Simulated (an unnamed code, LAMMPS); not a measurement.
# Structural relaxation of amorphous ZrO2 at 5.20 g/cm^3 (84 atoms), part 4 of 4

Wanted: the relaxed structure of amorphous ZrO2 at 5.20 g/cm^3 (84 atoms) and its electronic structure.

unnamed code; Kohn-Sham DFT, PBE, PAW (set soft_2), plane waves.

The cell: 28 Zr and 56 O. The quench rate of 50 K/ps is orders of magnitude faster than experiment. The starting topology of bonds comes from the classical model. Only the Γ point is sampled in the main run, in a cell whose shortest periodic width is 10 Å.

So far. Step 4 (Relaxation): The relaxation changed the energy by -22.6 meV/atom, and atoms moved by 0.17 Å r.m.s., 0.41 Å at most. Step 7 (K-mesh 2×2×2): Forces differ from those of the single point at the relaxed geometry by 19 meV/Å r.m.s.; the energy by -0.75 meV/atom and the gap by -0.013 eV. It took 1.7 min and 9 cycles; the reference's time can't be set against it, since the two runs asked for unlike analyses.

## 8. Functional HSE06

HSE06 mixes in a quarter of exact exchange at short range, which counters self-interaction, at a higher cost.

This step: Kohn-Sham DFT, HSE06, PAW (set soft_2), plane waves (unnamed code).

Contents of input.yaml:

```yaml
crystal:
  lattice:
    - [10.3283, 0.0, 0.0]
    - [0.0, 10.3283, 0.0]
    - [0.0, 0.0, 10.3283]
  atoms:
    [... the 84 atom lines of step 6 ...]
kpoints:
  mp_grid: { grid: [1, 1, 1] }
hamiltonian:
  xc: hse06
scf:
  occupations: { method: fermi_dirac, width: 0.025 }
output:
  forces: true
  stress: true
  populations: true
  dos:
    method: { smearing: { sigma: 0.08 } }
    de: 0.05
    projected: { site_lists: { O: [O], Zr: [Zr] } }
  eigenvalues: true
```

Started as:

```sh
dft run input.yaml --threads 4 --pin off --max-ram 8192MiB --backend cpu --events-out ev --progress --plain --runs-dir out
```

Numbers of over 12 decimals in the logs are rounded to 6 here.

Log:

```text
Warning: output.stress: scf.convergence.dr2_threshold = 1e-7 eV (the SCF's general default) is looser than the 1.6e-9 eV advised for a printed stress (1e-10 eV for each atom of the cell: 84, of which 16 are counted). What an SCF threshold leaves in a stress goes as its square root, and in the free energy as the threshold itself, and one threshold admits the most on a small cell: [...]
Warning: output.stress: scf.exx.energy_threshold = 1e-6 eV is looser than the 1.6e-7 eV advised for a stress under a hybrid functional (1e-8 eV for each atom of the cell: 84, of which 16 are counted). Every SCF of the exchange loop can meet its threshold on dr2 while the loop round them stops early: [...]
exact exchange: scf.exx.singularity resolves to wigner_seitz, which cuts the screened interaction at the faces of the exchange supercell's Wigner-Seitz cell, so that each pair interacts once, at the shortest of its separations (the periodic images that this leaves out come, [...]
[...]
Crystal: 84 atoms, lattice volume = 1101.759 Å³
Basis set: ecut = 420 eV, 21559 PW (Γ), exchange–correlation on 144×144×144 points (8 copies of the dense FFT grid, shifted against one another)
Bands: 420, of which v1, the nominal top of the filled ones, is band 336 counted from 1 (335 counted from 0)
Symmetry: 1 space group operations
[...]
k-points: 1
[...]
SCF iter   1: F=—  HF=-149059.175855 eV  |F-HF|=—  |Δ(HF+E_count)|=         —  Δρ=4.08e-3  dr2=1.56e-1  ethr=1.77e-3  ⟨swp⟩=7.0  Hψ=1866  notcnv=0
[...]
SCF iter   4: F=—  HF=-149059.184804 eV  |F-HF|=—  |Δ(HF+E_count)|=   4.08e-3  Δρ=6.78e-4  dr2=3.61e-3  ethr=1.53e-6  ⟨swp⟩=5.0  Hψ=954  notcnv=0  defer=3
SCF iter   5: F=-149059.185212 eV  HF=-149059.185107 eV  |F-HF|=1.05e-4  |Δ(HF+E_count)|=   3.03e-4  Δρ=1.81e-4  dr2=1.68e-4  ethr=5.38e-7  ⟨swp⟩=5.0  Hψ=946  notcnv=0  defer=2
SCF 1 stopped early in 5 iterations: F = -149059.185212 eV  dr2 = 1.68e-4
[...]
Exchange kernel: α = 0.2500, screened, ω = 0.2079 Å⁻¹, Wigner–Seitz truncation, v(0) = 921.0767 eV·Å³, q-mesh 1×1×1, nearest image of the exchange supercell L = 10.33 Å, pair-density grid 50×50×50, without the augmentation charges, whose exchange is taken in its separable form (sized by the pseudopotential files, [...]
Frozen-core exchange: fock
SCF iter   1: F=—  HF=-149117.584997 eV  |F-HF|=—  |Δ(HF+E_count)|=         —  Δρ=1.38e-2  dr2=3.54e0  ethr=2.50e-7  ⟨swp⟩=8.0  Hψ=2412  notcnv=0
[...]
SCF iter   7: F=—  HF=-149116.842012 eV  |F-HF|=—  |Δ(HF+E_count)|=   5.70e-3  Δρ=2.80e-4  dr2=8.15e-4  ethr=7.55e-8  ⟨swp⟩=4.0  Hψ=1304  notcnv=0
SCF iter   8: F=-149116.841741 eV  HF=-149116.841806 eV  |F-HF|=6.49e-5  |Δ(HF+E_count)|=   2.06e-4  Δρ=6.98e-5  dr2=7.84e-5  ethr=7.55e-8  ⟨swp⟩=4.0  Hψ=941  notcnv=0
SCF 2 stopped early in 8 iterations: F = -149116.841741 eV  dr2 = 7.84e-5
  Residual-converged pass: ⟨swp⟩=4.0  Hψ=1274  notcnv=0  max |occ|·‖R‖ = 4.9e-6 eV (tolerance 6.7e-6 eV)  dr2=7.75e-5  dr2_onsite=2.93e-6  max |Δocc| = 0.0e0
[...]
hybrid outer 1: dexx = +4.673e-1 eV, tail = 4.11e-4 eV
[...]
Frozen-core exchange: fock
SCF iter   1: F=—  HF=-149116.838783 eV  |F-HF|=—  |Δ(HF+E_count)|=         —  Δρ=5.54e-5  dr2=2.04e-5  ethr=3.06e-7  ⟨swp⟩=9.0  Hψ=1167  notcnv=0
[...]
SCF iter   6: F=—  HF=-149116.838791 eV  |F-HF|=—  |Δ(HF+E_count)|=   1.97e-7  Δρ=1.40e-6  dr2=1.19e-8  ethr=4.04e-12 (applied; sched 2.38e-12)  ⟨swp⟩=9.0  Hψ=1371  notcnv=0
SCF iter   7: F=-149116.838791 eV  HF=-149116.838791 eV  |F-HF|=2.62e-10  |Δ(HF+E_count)|=   3.11e-9  Δρ=3.67e-7  dr2=2.18e-9  ethr=7.29e-12 (applied; sched 1.75e-12)  ⟨swp⟩=3.0  Hψ=759  notcnv=0
SCF 3 converged in 7 iterations: F = -149116.838791 eV  dr2 = 2.18e-9
[...]
hybrid outer 2: dexx = +1.158e-5 eV, tail = 4.40e-8 eV, Δε = 2.71e-3 eV (about 3.02e-5 eV left of the loop's levels), ΔF = 4.77e-3 eV/Å (tail 2.75e-4)
hybrid SCF converged: 2 outer / 15 inner (+5 warm-up), last move |dexx| = 1.16e-5 eV, tail = 4.40e-8 eV
Stability not checked: this state was not tested for a lower state beside it, because the functional holds exact exchange (a hybrid, or Hartree-Fock), whose exchange loop this test does not read (fock_operator; see scf.lower_state_search)
Free energy (F): -149116.838792 eV
Frozen-core exchange: fock
[...]
Internal energy: -149116.838792 eV  (E = F + TS)
E sigma→0 (E₀):  -149116.838792 eV
Fermi energy:    10.334032 eV
[...]
Σ components = -149116.838792   (vs F -149116.838792, Δ=0.00e0)
--- Forces (eV/Å), atoms counted from 1 ---
  atom   1  Zr    -0.26257412     0.03228798    -0.08483805
  atom   2  Zr     0.14075422     0.02380126    -0.28830012
  atom   3  Zr     0.09797853     0.06051959    -0.05547247
  atom   4  Zr     0.15688136     0.02611944    -0.02205936
[...]
atom  84  O     -0.00820597    -0.17347623     0.10038719
  max |Σ_I F_I| component: 1.59e-4 eV/Å
--- Stress (GPa, compression-positive) ---
       -8.875050      -1.126161      -1.281996
       -1.126161      -7.048692       0.934558
       -1.281996       0.934558      -6.530209
  P = ⅓ Tr σ = -7.4847 GPa (-74.847 kbar)
--- Band table (eV) ---
[...]
--- Löwdin populations: 84 sites ---
  site symbol       q [e]
     0     Zr     10.4421
     1     Zr     10.3730
     2     Zr     10.3646
[...]
83      O      6.7741
  spilling = 0.004984 (of n_electrons = 672.000000)
```

Elapsed: 3.5 min, on 4 threads of Intel Xeon Platinum 8488C (Sapphire Rapids), shared host; peak memory 3.9 GiB; 13 min of CPU time.

The program notes that the exchange threshold is loose for the stress and the SCF threshold is loose for the stress.

Geometry and reference: those of the single point at the relaxed geometry.

Forces differ from those of the single point at the relaxed geometry by 114 meV/Å r.m.s.; the pressure by -5.4 GPa and the gap by +1.6 eV. It took 3.5 min and 20 cycles; the reference's time can't be set against it, since the two runs asked for unlike analyses.

Read from the output:

```yaml
free_energy: -149116.8388 eV
free_energy_per_atom: -1775.2005 eV/atom
scf_cycles: 20
pressure: -7.485 GPa
r_m_s_force_component: 0.1145 eV/Å
longest_force: 0.4365 eV/Å
fermi_energy: 10.33 eV
spacing_of_highest_filled_and_lowest_empty_level: 5.09 eV
spilling_of_the_projection: 0.004984
```

Length of the force by element and coordination:

```
element  coordination  atoms  mean length of the force (eV/Å)  spread   least   most
      O           all     56                            0.196  0.0884   0.055  0.436
      O             2      2                            0.332   0.105   0.227  0.436
      O             3     41                            0.203  0.0845  0.0669  0.351
      O             4     13                            0.152  0.0672   0.055  0.252
     Zr           all     28                            0.143  0.0718  0.0155  0.322
     Zr             6     18                            0.149  0.0788  0.0155  0.322
     Zr             7      9                            0.128  0.0569  0.0585  0.227
     Zr             8      1                            0.174       0   0.174  0.174
```

Löwdin charges by element and coordination (they lack the spilled electrons, 0.040 e an atom on average):

```
element  coordination  atoms  mean charge (e)  spread   least    most
      O           all     56           -0.747  0.0277  -0.804  -0.665
      O             2      2           -0.680  0.0155  -0.696  -0.665
      O             3     41           -0.744  0.0235  -0.780  -0.676
      O             4     13           -0.765  0.0224  -0.804  -0.716
     Zr           all     28             1.61   0.032    1.52    1.68
     Zr             6     18             1.62  0.0261    1.56    1.66
     Zr             7      9             1.60  0.0395    1.52    1.68
     Zr             8      1             1.59       0    1.59    1.59
```

States in the cell by windows of 1 eV, zero at the Fermi level; the larger projections on atomic orbitals stand beside the total:

```
from (eV)  to (eV)  total   O p  Zr d
      -14       -8    0.0   0.0   0.0
       -8       -7   26.5  18.5   6.5
       -7       -6   68.7  49.7  16.0
       -6       -5   69.2  54.4  11.4
       -5       -4   75.4  64.5   7.8
       -4       -3   76.8  70.5   4.0
       -3       -2   19.3  18.1   0.7
       -2        2    0.0   0.0   0.0
        2        3   15.7   1.3  13.6
        3        4   60.6   6.0  50.7
        4        5   64.0   8.4  50.6
```

Between -26 and -14 eV lie 112 more states.

The stored curve holds about 448 of the 672 electrons; the rest, give or take the few that broadening carries across the Fermi level, lie in deeper levels below its range.

The levels nearest the highest filled one (over half full), pooled over k-points and spins:

```
level less the highest filled one (eV)  occupation
                                -0.281           2
                                -0.243           2
                                -0.194           2
                                -0.125           2
                               -0.0904           2
                                     0           2
                                  5.09           0
                                  5.19           0
                                  5.25           0
                                  5.34           0
                                  5.37           0
                                  5.42           0
```

## 9. Functional r2SCAN (500 eV)

The meta-GGA r2SCAN uses the kinetic energy density as well as the density and its gradient. Besides, the cutoff goes from 420 to 500 eV.

This step: Kohn-Sham DFT, r2SCAN, PAW (set soft_2), plane waves (unnamed code).

Edit input.yaml of step 8 so:

```diff
@@ -10,3 +10,3 @@
 hamiltonian:
-  xc: hse06
+  xc: r2scan
 scf:
```

Log:

```text
[...]
Crystal: 84 atoms, lattice volume = 1101.759 Å³
Basis set: ecut = 500 eV, 28017 PW (Γ), exchange–correlation on 320×320×320 points (64 copies of the dense FFT grid, shifted against one another)
Bands: 420, of which v1, the nominal top of the filled ones, is band 336 counted from 1 (335 counted from 0)
Symmetry: 1 space group operations
[...]
k-points: 1
[...]
SCF iter   1: F=—  HF=-149452.929949 eV  |F-HF|=—  |Δ(HF+E_count)|=         —  Δρ=1.50e-2  dr2=3.19e0  dr2_τ=4.90e0  ethr=1.77e-3  ⟨swp⟩=6.0  Hψ=1424  notcnv=0  defer=46
[...]
SCF iter   9: F=—  HF=-149454.025371 eV  |F-HF|=—  |Δ(HF+E_count)|=   2.00e-7  Δρ=3.38e-6  dr2=1.23e-7  dr2_τ=1.49e-8  ethr=2.51e-10  ⟨swp⟩=2.0  Hψ=570  notcnv=0  defer=74
SCF iter  10: F=-149454.025371 eV  HF=-149454.025371 eV  |F-HF|=4.30e-8  |Δ(HF+E_count)|=   3.17e-8  Δρ=2.59e-6  dr2=6.37e-8  dr2_τ=9.16e-9  ethr=1.49e-11  ⟨swp⟩=12.0  Hψ=1911  notcnv=0
SCF 1 converged in 10 iterations: F = -149454.025371 eV  dr2 = 6.37e-8
[...]
SCF converged after 10 iterations
Free energy (F): -149454.025371 eV
[...]
Internal energy: -149454.025371 eV  (E = F + TS)
E sigma→0 (E₀):  -149454.025371 eV
Fermi energy:    10.511079 eV
[...]
Σ components = -149454.025371   (vs F -149454.025371, Δ=0.00e0)
--- Forces (eV/Å), atoms counted from 1 ---
  atom   1  Zr    -0.10273867     0.00608504    -0.02223980
  atom   2  Zr     0.01619942     0.02391215    -0.02503424
  atom   3  Zr     0.05954633     0.02235743    -0.02859250
  atom   4  Zr     0.03851724     0.02590751    -0.00004358
[...]
atom  84  O      0.01315206    -0.06911154     0.02404648
  max |Σ_I F_I| component: 5.96e-5 eV/Å
--- Stress (GPa, compression-positive) ---
       -6.745264      -1.047529      -1.162050
       -1.047529      -5.011494       0.884953
       -1.162050       0.884953      -4.492167
  P = ⅓ Tr σ = -5.4163 GPa (-54.163 kbar)
--- Band table (eV) ---
[...]
--- Löwdin populations: 84 sites ---
  site symbol       q [e]
     0     Zr     10.5031
     1     Zr     10.4392
     2     Zr     10.4266
[...]
83      O      6.7501
  spilling = 0.004533 (of n_electrons = 672.000000)
```

Elapsed: 29 s, on 4 threads; peak memory 3.3 GiB.

Geometry and reference: those of the single point at the relaxed geometry.

Forces differ from those of the single point at the relaxed geometry by 41 meV/Å r.m.s.; the pressure by -3.3 GPa and the gap by +0.47 eV. It took 29 s and 10 cycles; the reference's time can't be set against it, since the two runs asked for unlike analyses.

## 10. Functional PBEsol

PBEsol restores the gradient expansion of exchange for slowly varying densities and usually gives shorter bonds in solids than PBE.

This step: Kohn-Sham DFT, PBEsol, PAW (set soft_2), plane waves (unnamed code).

Edit input.yaml of step 9 so:

```diff
@@ -10,3 +10,3 @@
 hamiltonian:
-  xc: r2scan
+  xc: pbesol
 scf:
```

Log:

```text
[...]
Crystal: 84 atoms, lattice volume = 1101.759 Å³
Basis set: ecut = 420 eV, 21559 PW (Γ), exchange–correlation on 144×144×144 points (8 copies of the dense FFT grid, shifted against one another)
Bands: 420, of which v1, the nominal top of the filled ones, is band 336 counted from 1 (335 counted from 0)
Symmetry: 1 space group operations
[...]
k-points: 1
[...]
SCF iter   1: F=—  HF=-147145.639151 eV  |F-HF|=—  |Δ(HF+E_count)|=         —  Δρ=1.63e-2  dr2=2.51e0  ethr=1.77e-3  ⟨swp⟩=5.0  Hψ=1554  notcnv=0  defer=45
[...]
SCF iter   9: F=—  HF=-147145.073581 eV  |F-HF|=—  |Δ(HF+E_count)|=   1.69e-6  Δρ=5.71e-6  dr2=3.72e-7  ethr=2.37e-10  ⟨swp⟩=2.0  Hψ=520  notcnv=0  defer=74
SCF iter  10: F=-147145.073581 eV  HF=-147145.073581 eV  |F-HF|=2.44e-9  |Δ(HF+E_count)|=   8.70e-8  Δρ=2.72e-6  dr2=8.75e-8  ethr=1.49e-11  ⟨swp⟩=12.0  Hψ=1866  notcnv=0
SCF 1 converged in 10 iterations: F = -147145.073581 eV  dr2 = 8.75e-8
[...]
SCF converged after 10 iterations
Free energy (F): -147145.073581 eV
[...]
Internal energy: -147145.073581 eV  (E = F + TS)
E sigma→0 (E₀):  -147145.073581 eV
Fermi energy:    10.433259 eV
[...]
Σ components = -147145.073581   (vs F -147145.073581, Δ=0.00e0)
--- Forces (eV/Å), atoms counted from 1 ---
  atom   1  Zr     0.04191538     0.01478482     0.02492269
  atom   2  Zr     0.05312497     0.03692915    -0.14952205
  atom   3  Zr    -0.02042396     0.01922443     0.01207116
  atom   4  Zr     0.04011858    -0.02289491    -0.01613579
[...]
atom  84  O     -0.00267558    -0.11991207     0.00001086
  max |Σ_I F_I| component: 1.83e-4 eV/Å
--- Stress (GPa, compression-positive) ---
       -8.960192      -0.992669      -1.153186
       -0.992669      -7.325800       0.886505
       -1.153186       0.886505      -6.813468
  P = ⅓ Tr σ = -7.6998 GPa (-76.998 kbar)
--- Band table (eV) ---
[...]
--- Löwdin populations: 84 sites ---
  site symbol       q [e]
     0     Zr     10.6279
     1     Zr     10.5618
     2     Zr     10.5547
[...]
83      O      6.6846
  spilling = 0.004527 (of n_electrons = 672.000000)
```

Run time: 13 s. Hardware: 4 threads; peak memory 1.6 GiB.

Geometry and reference: those of the single point at the relaxed geometry.

Forces differ from those of the single point at the relaxed geometry by 63 meV/Å r.m.s.; the pressure by -5.6 GPa and the gap by -0.055 eV.

## 11. All settings compared

Differences are against the single point at the relaxed geometry (Kohn-Sham DFT, PBE, PAW (set soft_2), plane waves), whose r.m.s. force component is 0.00829 eV/Å. Energies are set beside the reference only for runs with its functional, potentials and electron count. Times are for 4 threads of Intel Xeon Platinum 8488C (Sapphire Rapids), shared host. The reference's time includes grids, which some other runs skip.

```
                       run  Δ force, r.m.s. (meV/Å)  Δ energy (meV/atom)  Δ pressure (GPa)  Δ gap (eV)  cycles     time  host memory (GiB)
                 reference                        -                    -                 -           -       9     12 s                1.6
              k-mesh 2×2×2                     18.9               -0.751            0.0119     -0.0133       9  1.7 min                6.0
          functional HSE06                      114                    -             -5.35        1.56      20  3.5 min                3.9
functional r2SCAN (500 eV)                     41.4                    -             -3.29       0.468      10     29 s                3.3
         functional PBEsol                     63.0                    -             -5.57      -0.055      10     13 s                1.6
```

## 12. What came out

```
energy change in the relaxation                  : -22.56 meV/atom
r.m.s. displacement                              : 0.165 Å
largest displacement                             : 0.409 Å
free energy per atom                             : -1774.5137 eV/atom
pressure                                         : -2.13 GPa
r.m.s. force component                           : 0.00829 eV/Å
gap (highest filled to lowest empty level) : 3.53 eV
wall time of the 7 DFT runs                      : 7.2 min
```

What this shows: Relaxation lowers the energy by 22.6 meV/atom and moves atoms by 0.17 Å r.m.s.; the r.m.s. force component goes from 0.43 to 0.0083 eV/Å. By the final cutoffs 0 of 177 bonded pairs parted and 2 joined. First to last step the energy falls by 1.895 eV; the largest move, 0.41 Å, is that of O32, with 1 other atom within 2 % of it. The O-Zr bonds go from 2.167 Å (spread 0.130) to 2.175 Å (spread 0.148), and their number from 177 to 179. By these cutoffs 73 % of O atoms have 3 and 64 % of Zr atoms have 6 bonded neighbours. Between filled and empty levels lie 3.53 eV (at Γ alone); a semilocal functional tends to put such gaps too low. In a disordered cell it changes from sample to sample, and tail or defect levels can set it.

Among the changes of functional, dispersion, potentials or spin set against this reference, functional HSE06 moves the forces most, by 114 meV/Å r.m.s. The gap changes by +1.56 eV with HSE06.

Caveats: The network of bonds at the start is that of the classical potential that made the cell; in DFT 0 of its 177 bonded pairs passed out of the cutoffs and 2 came within them. The pressure of -2.1 GPa shows the cell to be stretched for this functional.

[Logs are printed without paths, hosts, clocks, repeated set-up lines and the standing remarks that a program may print on its own settings, such as how far it seeks lower states.]

[Hosts, paths, dates, database ids (printed as entryN), source tags and the programs' standing remarks are cut or masked in the printed files.]
